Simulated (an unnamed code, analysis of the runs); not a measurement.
# Scatterers in a linear Ga-Se chain, part 3 of 5

Wanted: T(E), conductance and thermopower of the chain with each of a few defects.

unnamed code; DFT PBE, plane waves, PAW; relaxation of a chain's period (the session's first sound run).

So far, conductance of the lead as this run defines it (G₀): step 3 (bands of the perfect wire) 1.000.

**5. Transmission between the leads, spin collinear, start atoms**

This step: DFT PBE, plane waves, PAW; transmission of a junction in a chain (unnamed code).

The cell is now read as a scatterer between two semi-infinite leads, named by two sites one period apart. The scattering states in its self-consistent potential are matched to the leads' states at each energy. One point across is taken, as for a wire in vacuum.

input.yaml reads:

```yaml
crystal:
  lattice:
    - [7.5, 0.0, 0.0]
    - [0.0, 7.5, 0.0]
    - [0.0, 0.0, 33.6819827264]
  atoms:
    - { symbol: Ga, position: [0.5, 0.5, -1.0e-10] }
    - { symbol: Se, position: [0.5, 0.5, 0.0707796449] }
    - { symbol: Ga, position: [0.5, 0.5, 0.1415592889] }
    - { symbol: Se, position: [0.5, 0.5, 0.2123389339] }
    - { symbol: Ga, position: [0.5, 0.5, 0.2831185779] }
    - { symbol: Se, position: [0.5, 0.5, 0.3538982229] }
    - { symbol: Cr, position: [0.5, 0.5, 0.4264812261], spin: 3.44 }
    - { symbol: Se, position: [0.5, 0.5, 0.4968118233], spin: -0.15 }
    - { symbol: Ga, position: [0.5, 0.5, 0.5753221329] }
    - { symbol: Se, position: [0.5, 0.5, 0.6461017769] }
    - { symbol: Ga, position: [0.5, 0.5, 0.7168814219] }
    - { symbol: Se, position: [0.5, 0.5, 0.7876610659] }
    - { symbol: Ga, position: [0.5, 0.5, 0.8584407109] }
    - { symbol: Se, position: [0.5, 0.5, 0.9292203554] }
magnetization:
  spin_polarized: true
kpoints:
  mp_grid: { grid: [1, 1, 4] }
scf:
  occupations: { method: fermi_dirac, width: 0.05 }
hamiltonian:
  xc: pbe
output:
  transmission:
    e_range: [-2, 2]
    de: 0.035
    kmesh: [1, 1]
    reduced_basis: true
    leads: [[12, 0]]
  dos: { projected: true, e_range: [-4, 3] }
  write_potential: true
  write_density: true
  volumetric_format: npy
  elf: true
```

Started as:

```
dft run input.yaml --threads 4 --pin off --max-ram 8192MiB --backend cpu --events-out ev --progress --plain --runs-dir out
```

Numbers of over 12 decimals in the logs are rounded to 6 here.

The program printed:

```text
[...]
Crystal: 14 atoms, lattice volume = 1894.612 Å³
Basis set: ecut = 420 eV, 37081 PW (Γ)
Bands: 125, of which v1, the nominal top of the filled ones, is band 102 counted from 1 (101 counted from 0)
Symmetry: 8 space group operations
[...]
k-points: 3 of 4 (time reversal used)
[...]
Starting moments: Σ|m| = 3.59 μB on 2 of 14 sites
[...]
SCF iter   1: F=—  HF=-64357.708496 eV  |F-HF|=—  |Δ(HF+E_count)|=         —  Δρ=1.13e-2 (↑8.57e-3 ↓1.13e-2)  dr2=1.65e1  dr2_m=2.41e-1  M=3.541 μB ∫|m|=4.378 μB  β_m=0.30  ethr=3.10e-3  ⟨swp⟩=6.2  Hψ=2505  notcnv=0
[...]
SCF iter  16: F=-64354.721321 eV  HF=-64354.721321 eV  |F-HF|=2.00e-8  |Δ(HF+E_count)|=   2.41e-8  Δρ=1.30e-6 (↑1.30e-6 ↓7.02e-7)  dr2=4.97e-8  dr2_m=1.11e-8  M=3.984 μB ∫|m|=4.950 μB  ethr=4.90e-11  ⟨swp⟩=8.7  Hψ=2340  notcnv=0
SCF 1 converged in 16 iterations: F = -64354.721321 eV  dr2 = 4.97e-8
[...]
transmission: 84 of 504 steps passed
transmission: 126 of 504 steps passed
[...]
transmission: 504 of 504 steps passed
WARN: The output density's exchange-correlation potential varies sharply where the density is thin. Do not read a vacuum level from v_tot or v_xc, or from such a field of the output density. On a cell that repeats whose density bears no net charge and no dipole along the vacuum's axis use v_es (v_loc + v_h of the components); under efield.dipole_correction with no amplitude use v_es + v_field, which holds any externa [...]
SCF converged after 16 iterations
Magnetization: 3.9837 μB (103.9918 up, 100.0082 down)
Absolute magnetization: 4.9310 μB (∫|ρ↑−ρ↓|, with the PAW one-centre terms)
[...]
Per-site moments (μB) at R_I (Å): [(0.00126633, 0.983399), (-0.00228565, 0.983399), (-0.00114649, 0.983399), (0.000644882, 0.983399), (0.00940746, 0.983399), (-0.075146, 0.983399), (3.442762, 0.977161), (-0.150839, 0.977161), (0.00593963, 0.983399), (0.00299443, 0.983399), (0.00039731, 0.983399), (-0.00315427, 0.983399), (-0.00017803, 0.983399), (0.00313924, 0.983399)]
Free energy (F): -64354.721321 eV
[...]
Internal energy: -64354.642081 eV  (E = F + TS)
E sigma→0 (E₀):  -64354.681701 eV
Entropy (-TS):   -0.079240 eV (-5.660 meV/atom)
Fermi energy:    -2.607560 eV
[...]
--- Band table (eV; the first three rows and the last of 6) ---
  k-point 0 ↑: bands = [... 98 lower, -3.7458, -3.7458, -3.5761, -3.5737, -3.2969, -2.5994, -2.5994, -2.1246, ... 19 higher]
  k-point 1 ↑: bands = [... 98 lower, -3.7549, -3.6316, -3.5761, -3.5737, -3.2497, -2.5992, -2.5992, -2.3455, ... 19 higher]
  k-point 2 ↑: bands = [... 98 lower, -3.7681, -3.5761, -3.5737, -3.5171, -3.1392, -2.5990, -2.5990, -2.5628, ... 19 higher]
  k-point 2 ↓: bands = [... 98 lower, -3.8012, -3.1256, -2.4352, -1.0011, -0.8650, -0.8650, -0.7865, -0.7865, ... 19 higher]
--- Transmission ---
  basis      : 497 plane waves across, 42 finite elements along
  points     : 1, standing for a mesh of 1 x 1
[...]
crystal 0  : Ga1Se1, at the sites [12, 0], period 4.7680 Å, over 28.61 Å; its Hamiltonian steps by up to 54.1 meV: too much for a lead, lay more layers or, if its atoms are ordered, name the step of that order
[...]
filled         : 179.6 meV over the level at which it is neutral
    channels       : 1.000000e0 up, 1.000000e0 down
[...]
junction   : crystal 0 to crystal 0, -0.49 to 28.42 Å
    transmission   : 3.775644e-1 up, 2.543999e-1 down
    error estimate : 2.804758e-5 up, 5.553279e-5 down from the reduction of the transverse basis, at the most 4.472829e-3 at 1.955000 eV
    conductance    : 4.3494e13 S/m² at 300 K (4.3492e13 on every other energy)
    error estimate : 0.0 % from the energy spacing and 0.0 % from band edges of the leads and from resonances (wavevectors taken as independent; lower de), 0.0 % from the reduction of the transverse basis, 1.4 % from the steps of its leads' Hamiltonians or their offsets (lay more layers), 1.6 % from the distance to neutral
    resistance     : 1.5335e-2 Ω µm² beyond half of each lead's own
```

Run time: 2.1 min. Hardware: 4 threads of Intel Xeon Platinum 8375C at 2.90GHz (Ice Lake), shared host; peak memory 4.4 GiB; 7.5 min of CPU time.

Numbers from this step:

| Item | Value |
| --- | --- |
| energy at zero smearing | -64354.6817 eV |
| total moment | 3.984 μB |
| absolute moment | 4.931 μB |
| transmission at the energy nearest the Fermi level, spin up | 0.3776 |
| transmission at the energy nearest the Fermi level, spin down | 0.2544 |
| channels at the energy nearest the Fermi level, spin up | 1 |
| channels at the energy nearest the Fermi level, spin down | 1 |
| step of the lead's Hamiltonian | 54.1 meV |
| conductance of the junction | 0.3158 G₀ |

Table of transmission by energy, zero at the Fermi level:

```tsv
energy (eV)	spin up	spin down
-2.000	0.572	0.202
-1.790	0.754	0.263
-1.615	0.984	0.379
-1.405	1.08	1.25
-1.300	1.34	2.07
-1.230	1.53	1.49
-1.195	1.49	0.897
-0.985	0.851	0.264
-0.810	0.0610	0.267
-0.600	0.171	0.268
-0.390	0.310	0.265
-0.215	0.356	0.261
-0.005	0.378	0.254
0.205	0.380	0.245
0.415	0.374	0.235
0.590	0.365	0.226
0.800	0.353	0.215
1.010	0.342	0.203
1.185	0.333	0.194
1.395	0.324	0.182
1.605	0.314	0.171
1.815	0.520	1.46
```

Open channels of the lead against energy, zero at the Fermi level:

```tsv
energy (eV)	spin up	spin down
-2.000	1	1
-1.895	1	1
-1.790	3	3
-1.685	3	3
-1.615	3	3
-1.510	3	3
-1.405	3	3
-1.300	3	3
-1.195	3	3
-1.090	1	1
-0.985	1	1
-0.915	1	1
-0.810	1	1
-0.705	1	1
-0.600	1	1
-0.495	1	1
-0.390	1	1
-0.285	1	1
-0.215	1	1
-0.110	1	1
-0.005	1	1
0.100	1	1
0.205	1	1
0.310	1	1
0.415	1	1
0.485	1	1
0.590	1	1
0.695	1	1
0.800	1	1
0.905	1	1
1.010	1	1
1.115	1	1
1.185	1	1
1.290	1	1
1.395	1	1
1.500	1	1
1.605	1	1
1.710	3	3
1.815	3	3
1.885	3	3
```

Projected DOS an atom over height of the atomic layer and energy from the Fermi level. Layers: Se Ga Se Ga Se Cr Se Ga Se Ga Se Ga Se Ga (hydrogen named only where alone); broadened by a Gaussian of 0.15 eV, since few k-points sample the long cell.

Ten even steps from '_' (0.00 states/eV) to '@' (5.31 states/eV), each cell a mean:
```
__________________..________
____________________________
____________________________
____________________________
____________________________
________..--::______________
__________::..______________
____________________________
__________::________________
..__..__..@@..______________
++__==__++%%##__--__==__++__
##..**..**::%%..**__##..**..
**::%%::++..--..@@::**::##::
==..==..----::..++::++..++..
________::--..______________
____________________________
______________________..__..
____________________________
____________________________
____________________________
____________________________
____________::....__________
```
Columns: height of the atomic layer (Å) from 2.38 to 33.7 (not evenly spaced); rows upwards: energy from the Fermi level (eV) from -3.98 to 1.47.

Site moment by atom:

```tsv
atom	site moment (μB)
Ga1	0.00
Se2	0.00
Ga3	0.00
Se4	0.00
Ga5	0.01
Se6	-0.08
Cr7	3.44
Se8	-0.15
Ga9	0.01
Se10	0.00
Ga11	0.00
Se12	0.00
Ga13	0.00
Se14	0.00
```

Spin density in the ca plane at fractional y = 0.500, with atoms of Ga and Se and Cr within 0.2 Å of it.

Ten even steps from '0' (0.0 e/Å³) to '9' (4.4 e/Å³), each cell a mean:
```
00000000000000000000000000000000000000000000
00000000000000000000000000000000000000000000
00000000000000000000000000000000000000000000
00000000000000000000000000000000000000000000
00000000000000000000000000000000000000000000
00000000000000000000000000000000000000000000
00000000000000000000000000000000000000000000
00000000000000000000000000000000000000010000
00000000000000000000000000000000000000143100
00000000000000000000000000000000000000398200
00000000000000000000000000000000000000276100
00000000000000000000000000000000000000021000
00000000000000000000000000000000000000000000
00000000000000000000000000000000000000000000
00000000000000000000000000000000000000000000
00000000000000000000000000000000000000000000
00000000000000000000000000000000000000000000
00000000000000000000000000000000000000000000
00000000000000000000000000000000000000000000
00000000000000000000000000000000000000000000
```
Columns run along c (16.0 Å, from fractional 0.00 to 0.48 of the cell), rows up along a (7.5 Å). Atoms in or near the plane, at fractional coordinates: Se at (0.07, 0.50), Ga at (0.14, 0.50), Se at (0.21, 0.50), Ga at (0.28, 0.50), Se at (0.35, 0.50), Cr at (0.43, 0.50).

ELF of down spins in the ca plane at fractional y = 0.500, with atoms of Ga and Se and Cr within 0.2 Å of it. It is the smooth field of the valence electrons, not physical close to the nuclei.

Values, 11 rows by 16 columns, each cell a mean:
```
0.00 0.00 0.01 0.00 0.00 0.00 0.01 0.01 0.00 0.00 0.00 0.01 0.00 0.00 0.00 0.00
0.03 0.08 0.14 0.04 0.03 0.03 0.12 0.15 0.05 0.00 0.09 0.16 0.09 0.02 0.04 0.04
0.16 0.31 0.48 0.17 0.18 0.14 0.43 0.49 0.21 0.02 0.35 0.51 0.33 0.10 0.23 0.16
0.35 0.58 0.77 0.39 0.34 0.33 0.71 0.76 0.31 0.02 0.52 0.78 0.62 0.27 0.38 0.37
0.30 0.64 0.70 0.48 0.20 0.39 0.70 0.74 0.36 0.63 0.47 0.70 0.70 0.32 0.22 0.47
0.23 0.55 0.39 0.48 0.12 0.37 0.49 0.56 0.46 0.90 0.48 0.41 0.63 0.30 0.13 0.47
0.33 0.66 0.78 0.47 0.26 0.39 0.75 0.79 0.32 0.39 0.48 0.78 0.71 0.32 0.28 0.46
0.32 0.51 0.71 0.33 0.33 0.28 0.65 0.71 0.31 0.02 0.50 0.73 0.55 0.22 0.38 0.31
0.11 0.23 0.37 0.12 0.12 0.09 0.33 0.39 0.15 0.01 0.26 0.40 0.25 0.06 0.15 0.12
0.02 0.04 0.07 0.02 0.01 0.01 0.07 0.08 0.02 0.00 0.05 0.09 0.05 0.01 0.02 0.02
0.00 0.00 0.00 0.00 0.00 0.00 0.00 0.00 0.00 0.00 0.00 0.00 0.00 0.00 0.00 0.00
```
Columns run along c (16.0 Å, from fractional 0.15 to 0.63 of the cell), rows up along a (7.5 Å). Atoms in or near the plane, at fractional coordinates: Se at (0.21, 0.50), Ga at (0.28, 0.50), Se at (0.35, 0.50), Cr at (0.43, 0.50), Se at (0.50, 0.50), Ga at (0.58, 0.50).

Electrostatic potential energy in the ca plane at fractional y = 0.500, with atoms of Ga and Se and Cr within 0.2 Å of it. With pseudopotentials it is smooth inside the atoms' cores, unlike the true potential.

Ten even steps from '0' (-26 eV) to '9' (3 eV), each cell a mean:
```
99999999999999999999999999999999999999999999
99999999999999999999999999999999999999999999
99999999999999999999999999999999999999999999
99999999999999999999999999999999999999999999
99999999999999999999999999999999999999999999
89999999999988999999999998899999999999888999
78998888998777899888899877789998889998777899
36885324787423688532478742257863247886323687
02651331464000265133147400015622323773000365
00431563252000053156325200003415642661000152
01541452262000154145236300004514532762000153
14773112575201477311267610037741125875101576
67887667888656788766788865578886578987656788
88999999999888899999999988889999999998888899
99999999999999999999999999999999999999999999
99999999999999999999999999999999999999999999
99999999999999999999999999999999999999999999
99999999999999999999999999999999999999999999
99999999999999999999999999999999999999999999
99999999999999999999999999999999999999999999
```
Columns run along c (16.0 Å, from fractional 0.15 to 0.63 of the cell; values clipped at the 3rd and 97th percentile), rows up along a (7.5 Å). Atoms in or near the plane, at fractional coordinates: Se at (0.21, 0.50), Ga at (0.28, 0.50), Se at (0.35, 0.50), Cr at (0.43, 0.50), Se at (0.50, 0.50), Ga at (0.58, 0.50).

By hand: the program gives 4.3494 × 10^13 S/m² over the cell's cross-section of 56.25 Å² = 5.625 × 10^-19 m², so one cell conducts 2.447 × 10^-5 S. Divided by G0 = 2e²/h = 7.748 × 10^-5 S this is 0.316 G0, a resistance of 40.9 kΩ.

The conductance is 0.316 G₀, with 1 spin-up and 1 spin-down channels open in the lead. The lead's Hamiltonian steps by 54.1 meV, which the program calls too much for a lead.

**6. Landauer integrals**

This step: Landauer integrals over the computed T(E), interpolated linearly between its energies (analysis of the runs above).

Conductance and thermopower are moments of T(E) over the thermal window; sliding the window along E stands for a gate that leaves T(E) rigid.

This step gave:

* conductance at 300 K, interpolated from T(E): 0.3157 G₀
* thermopower at 300 K: -0.09244 μV/K
* Lorenz number over L0: 0.9969
* spin polarisation of the transmission: 19.55 %

T(E) held rigid; rough near sharp steps of T(E). Conductance at 300 K against shift of the leads' level:

```tsv
shift of the leads' level (eV)	conductance at 300 K (G₀)
-1.6	0.701
-1.4	1.20
-1.2	1.18
-1.0	0.547
-0.8	0.186
-0.6	0.217
-0.4	0.285
-0.2	0.309
0.0	0.316
0.2	0.313
0.4	0.305
0.6	0.295
0.8	0.284
1.0	0.273
1.2	0.263
1.4	0.253
1.6	0.272
```

T(E) held rigid; rough near sharp steps of T(E). The thermopower at 300 K by shift of the leads' level:

shift of the leads' level (eV), thermopower at 300 K (μV/K) and a bar from the least value:
```
    -1.65       -8.6 ##############
    -1.55      -15.6 ############
    -1.40      -24.1 ##########
    -1.30       -5.2 ###############
    -1.20       45.9 ###########################
    -1.10       25.3 ######################
    -0.95       21.9 ######################
    -0.85       56.7 ##############################
    -0.75        9.2 ##################
    -0.65      -19.8 ###########
    -0.50       -9.3 ##############
    -0.40       -5.2 ###############
    -0.30       -3.0 ###############
    -0.15       -1.1 ################
    -0.05       -0.4 ################
     0.05        0.1 ################
     0.15        0.5 ################
     0.30        0.9 ################
     0.40        1.1 ################
     0.50        1.2 ################
     0.65        1.4 #################
     0.75        1.4 #################
     0.85        1.4 #################
     0.95        1.4 #################
     1.10        1.4 #################
     1.20        1.4 #################
     1.30        1.4 #################
     1.40        1.4 #################
     1.55       -7.3 ##############
     1.65      -66.5
```

The two levels move by half the bias each and T(E) is held rigid. Current from the zero-bias T(E) against bias:

```tsv
bias (V)	current from the zero-bias T(E) (μA)
0.000	0
0.100	2.45
0.200	4.89
0.300	7.32
0.400	9.74
0.500	12.1
0.600	14.5
0.700	16.9
0.800	19.2
0.900	21.4
1.000	23.6
1.100	25.7
1.200	27.8
1.300	29.7
1.400	31.5
1.500	33.3
1.600	35.0
1.700	37.0
1.800	39.4
1.900	42.2
2.000	45.3
```

By hand, Mott's formula: S = −(π²k²T/3e) d ln T/dE, and π²k²T/3e = 7.33 μV/K × eV at 300 K. The computed T is 0.630 at -0.075 eV and 0.631 at +0.065 eV (both spins added), so d ln T/dE ≈ 0.0143 per eV and S ≈ -0.105 μV/K, against -0.0924 from the integrals.

The thermopower is -0.0924 μV/K. The Lorenz ratio is 1.00, where the Wiedemann-Franz law gives 1. Moving the level by up to 0.1 eV either way gives -0.71 to 0.35 μV/K.

(Continued in part 4 of 5.)

[Logs are printed without paths, hosts, clocks, repeated set-up lines and the standing remarks that a program may print on its own settings, such as how far it seeks lower states.]

[Hosts, paths, dates, database ids (printed as entryN), source tags and the programs' standing remarks are cut or masked in the printed files.]
